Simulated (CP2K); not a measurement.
# Core excitations of quinoline, part 2 of 2

Where do the core excitations of quinoline lie (N K edge), and which settings decide that?

CP2K 2026.2; core excitations of quinoline by linear-response TDDFT with core-valence separation.

So far. Step 4 (GW2X correction, N K edge): Against PBEh(45%) in aug-cc-pVDZ, the leading line moves by +4.59 eV, to 399.17 eV. Step 5 (Another functional, N K edge): Against PBEh(45%) in aug-cc-pVDZ, the leading line moves by -6.77 eV, to 387.81 eV; the strength of N5's goes from 0.0479 to 0.0339. The next line of N5 over the strength cut lies 2.60 eV higher, against 4.15.

## Step 6: Another basis, N K edge

Level of this step: core excitations by linear-response TDDFT with core-valence separation, all-electron GAPW, PBEh(45%) (CP2K).

Changed: basis from aug-cc-pVDZ to 6-31G*.

File run.inp:

```
&GLOBAL
  PROJECT mol
  RUN_TYPE ENERGY
  PRINT_LEVEL LOW
  PREFERRED_DIAG_LIBRARY SCALAPACK
&END GLOBAL
&FORCE_EVAL
  &DFT
    BASIS_SET_FILE_NAME EMSL_BASIS_SETS
    POTENTIAL_FILE_NAME POTENTIAL
    AUTO_BASIS RI_XAS MEDIUM
    CHARGE 0
    &MGRID
      CUTOFF 300
      REL_CUTOFF 50
      NGRIDS 5
    &END MGRID
    &QS
      METHOD GAPW
    &END QS
    &POISSON
      PERIODIC NONE
      PSOLVER WAVELET
    &END POISSON
    &SCF
      SCF_GUESS ATOMIC
      EPS_SCF 1.0E-07
      MAX_SCF 60
    &END SCF
    &XC
      &XC_FUNCTIONAL
        &HYB_GGA_XC_PBEH
          _BETA 0.45
        &END HYB_GGA_XC_PBEH
      &END XC_FUNCTIONAL
      &HF
        FRACTION 0.45
        &MEMORY
          MAX_MEMORY 6000
        &END MEMORY
      &END HF
    &END XC
    &XAS_TDP
      &DONOR_STATES
        DEFINE_EXCITED BY_INDEX
        ATOM_LIST 5
        STATE_TYPES 1s
        N_SEARCH 10
        LOCALIZE
      &END DONOR_STATES
      TAMM_DANCOFF T
      N_EXCITED 30
      GRID N 150 200
      &KERNEL
        RI_REGION 3
        &XC_FUNCTIONAL
          &HYB_GGA_XC_PBEH
            _BETA 0.45
          &END HYB_GGA_XC_PBEH
        &END XC_FUNCTIONAL
        &EXACT_EXCHANGE
          FRACTION 0.45
        &END EXACT_EXCHANGE
      &END KERNEL
    &END XAS_TDP
    &LOCALIZE
    &END LOCALIZE
  &END DFT
  &SUBSYS
    &CELL
      ABC 16 16 16
      PERIODIC NONE
    &END CELL
    &TOPOLOGY
      &CENTER_COORDINATES
      &END CENTER_COORDINATES
    &END TOPOLOGY
    &COORD
      C     2.095093    1.181612   -0.227648
      C     2.455916   -0.070907    0.329264
      C     1.493259   -1.021666    0.601277
      C     0.125442   -0.759436    0.326044
      N    -0.794829   -1.735034    0.607800
      C    -2.065769   -1.469180    0.342644
      C    -2.531106   -0.248060   -0.208635
      C    -1.615931    0.741974   -0.494702
      C    -0.240885    0.511254   -0.234809
      C     0.773476    1.468321   -0.503133
      H     2.869142    1.919212   -0.438969
      H     3.503941   -0.281773    0.542793
      H     1.746358   -1.992249    1.026835
      H    -2.780254   -2.264194    0.575224
      H    -3.595361   -0.109378   -0.395284
      H    -1.930747    1.697762   -0.916949
      H     0.492255    2.431741   -0.931752
    &END COORD
    &KIND C
      BASIS_SET 6-31G*
      POTENTIAL ALL
    &END KIND
    &KIND N
      BASIS_SET 6-31G*
      POTENTIAL ALL
    &END KIND
    &KIND H
      BASIS_SET 6-31G*
      POTENTIAL ALL
    &END KIND
  &END SUBSYS
&END FORCE_EVAL
```

Launch:

```
$ OMP_NUM_THREADS=2 cp2k.psmp -i run.inp -o run.out
```

Numbers of over 12 decimals in the logs are rounded to 6 here.

The log of the run:

```text
 [... SCF ...]
 Total energy:                                              -401.484339
 [...]
  # Start of calculations for donor state of type 1s for atom   5 of kind N
    The following localized MO(s) have been associated with the donor state(s)
    based on the overlap with the components of a minimal STO basis:
                                             Spin   MO index     overlap(sum)
                                                1          1          0.99612
    The next best overlap for spin 1 is 0.00000 for MO with index    1
    Mulliken population analysis retricted to the associated MO(s) yields:
                                                  Spin  MO index     charge
                                                     1         1      0.996
    Calculations done:
    First singlet XAS excitation energy (eV):                394.587823
  !===========================================================================!
  !     End of TDDFPT driven X-rays absorption spectroscopy calculations      !
  !===========================================================================!
 ENERGY| Total FORCE_EVAL ( QS ) energy [hartree]           -401.484339
```

It took 98 s on 2 threads of Arm Neoverse V1, shared host; peak memory 2.4 GiB.

Against PBEh(45%) in aug-cc-pVDZ, the leading line moves by +0.01 eV, to 394.59 eV. The next line of N5 over the strength cut lies 4.40 eV higher, against 4.15.

| atom | energy (eV) | states | strength, one atom |
| --- | --- | --- | --- |
| N5 (bonded to 2 C) | 394.59 | 1 | 0.0475 |
|  | 398.99 | 1 | 0.0037 |
|  | 401.34 | 1 | 0.0040 |
|  | 401.80 | 1 | 0.0061 |

## Step 7: Another input, N K edge

In this try the input is made faulty on purpose, to show what that does.

File run.inp:

```
&GLOBAL
  PROJECT mol
  RUN_TYPE ENERGY
  PRINT_LEVEL LOW
  PREFERRED_DIAG_LIBRARY SCALAPACK
&END GLOBAL
&FORCE_EVAL
  &DFT
    BASIS_SET_FILE_NAME EMSL_BASIS_SETS
    POTENTIAL_FILE_NAME POTENTIAL
    AUTO_BASIS RI_XAS MEDIUM
    CHARGE 0
    &MGRID
      CUTOFF 300
      REL_CUTOFF 50
      NGRIDS 5
    &END MGRID
    &QS
      METHOD GAPW
    &END QS
    &POISSON
      PERIODIC NONE
      PSOLVER WAVELET
    &END POISSON
    &SCF
      SCF_GUESS RESTART
      EPS_SCF 1.0E-07
      MAX_SCF 60
    &END SCF
    &XC
      &XC_FUNCTIONAL
        &HYB_GGA_XC_PBEH
          _BETA 0.45
        &END HYB_GGA_XC_PBEH
      &END XC_FUNCTIONAL
      &HF
        FRACTION 0.45
        &MEMORY
          MAX_MEMORY 6000
        &END MEMORY
      &END HF
    &END XC
    &XAS_TDP
      &DONOR_STATES
        DEFINE_EXCITED BY_INDEX
        ATOM_LIST 5
        STATE_TYPES 1s
        N_SEARCH 10
        LOCALIZE
      &END DONOR_STATES
      TAMM_DANCOFF T
      N_EXCITED 2
      GRID N 150 200
      &KERNEL
        RI_REGION 3
        &XC_FUNCTIONAL
          &HYB_GGA_XC_PBEH
            _BETA 0.45
          &END HYB_GGA_XC_PBEH
        &END XC_FUNCTIONAL
        &EXACT_EXCHANGE
          FRACTION 0.45
        &END EXACT_EXCHANGE
      &END KERNEL
    &END XAS_TDP
    &LOCALIZE
    &END LOCALIZE
  &END DFT
  &SUBSYS
    &CELL
      ABC 16 16 16
      PERIODIC NONE
    &END CELL
    &TOPOLOGY
      &CENTER_COORDINATES
      &END CENTER_COORDINATES
    &END TOPOLOGY
    &COORD
      C     2.095093    1.181612   -0.227648
      C     2.455916   -0.070907    0.329264
      C     1.493259   -1.021666    0.601277
      C     0.125442   -0.759436    0.326044
      N    -0.794829   -1.735034    0.607800
      C    -2.065769   -1.469180    0.342644
      C    -2.531106   -0.248060   -0.208635
      C    -1.615931    0.741974   -0.494702
      C    -0.240885    0.511254   -0.234809
      C     0.773476    1.468321   -0.503133
      H     2.869142    1.919212   -0.438969
      H     3.503941   -0.281773    0.542793
      H     1.746358   -1.992249    1.026835
      H    -2.780254   -2.264194    0.575224
      H    -3.595361   -0.109378   -0.395284
      H    -1.930747    1.697762   -0.916949
      H     0.492255    2.431741   -0.931752
    &END COORD
    &KIND C
      BASIS_SET aug-cc-pVDZ
      POTENTIAL ALL
    &END KIND
    &KIND N
      BASIS_SET aug-cc-pVDZ
      POTENTIAL ALL
    &END KIND
    &KIND H
      BASIS_SET aug-cc-pVDZ
      POTENTIAL ALL
    &END KIND
  &END SUBSYS
&END FORCE_EVAL
```

The log of the run:

```text
 [... SCF ...]
 Total energy:                                              -401.536435
 [...]
  # Start of calculations for donor state of type 1s for atom   5 of kind N
    The following localized MO(s) have been associated with the donor state(s)
    based on the overlap with the components of a minimal STO basis:
                                             Spin   MO index     overlap(sum)
                                                1          1          0.99000
    The next best overlap for spin 1 is 0.00000 for MO with index    1
    Mulliken population analysis retricted to the associated MO(s) yields:
                                                  Spin  MO index     charge
                                                     1         1      0.990
    Calculations done:
    First singlet XAS excitation energy (eV):                394.577357
  !===========================================================================!
  !     End of TDDFPT driven X-rays absorption spectroscopy calculations      !
  !===========================================================================!
 ENERGY| Total FORCE_EVAL ( QS ) energy [hartree]           -401.536435
```

It took 74 s on 2 threads; peak memory 5.4 GiB.

The input has a fault: far too few excited states. Against PBEh(45%) in aug-cc-pVDZ, the leading lines stay where they were.

| atom | energy (eV) | states | strength, one atom |
| --- | --- | --- | --- |
| N5 (bonded to 2 C) | 394.58 | 1 | 0.0479 |

## Step 8: The N K edge level by level

| level | exact exchange (%) | N5 (eV) |
| --- | --- | --- |
| PBE0 | 25 | 387.81 |
| PBEh(45%) | 45 | 394.58 |
| PBEh(45%) + GW2X | 45 | 399.17 |

Leading lines.

## Step 9: Summary of results

```yaml
n_1s_ionisation_energy_pbeh_45_gw2x: N5 405.16 eV
n_k_edge_leading_lines_pbeh_45_gw2x: N5 399.17 eV
```

What this shows: At the N K edge the leading line of N5 moves from 387.8 eV (PBE0) to 394.6 eV (PBEh(45%)); with GW2X it lies at 399.2 eV (PBEh(45%)). Lines are vertical, at one geometry, with no vibrational structure. GW2X ionisation energies and lines can be off by 1 to 2 eV either way, and a good line position may hide errors that cancel. These values hold no scalar relativity, about 0.2 eV for N 1s. Rydberg lines, and the discretised continuum above threshold, depend on the basis and the box.

[Banner, clock and machine lines of the logs are left out without a mark of their own.]

[Logs are printed without paths, hosts, clocks, repeated set-up lines and the standing remarks that a program may print on its own settings, such as how far it seeks lower states.]

[Hosts, paths, dates, database ids (printed as entryN), source tags and the programs' standing remarks are cut or masked in the printed files.]
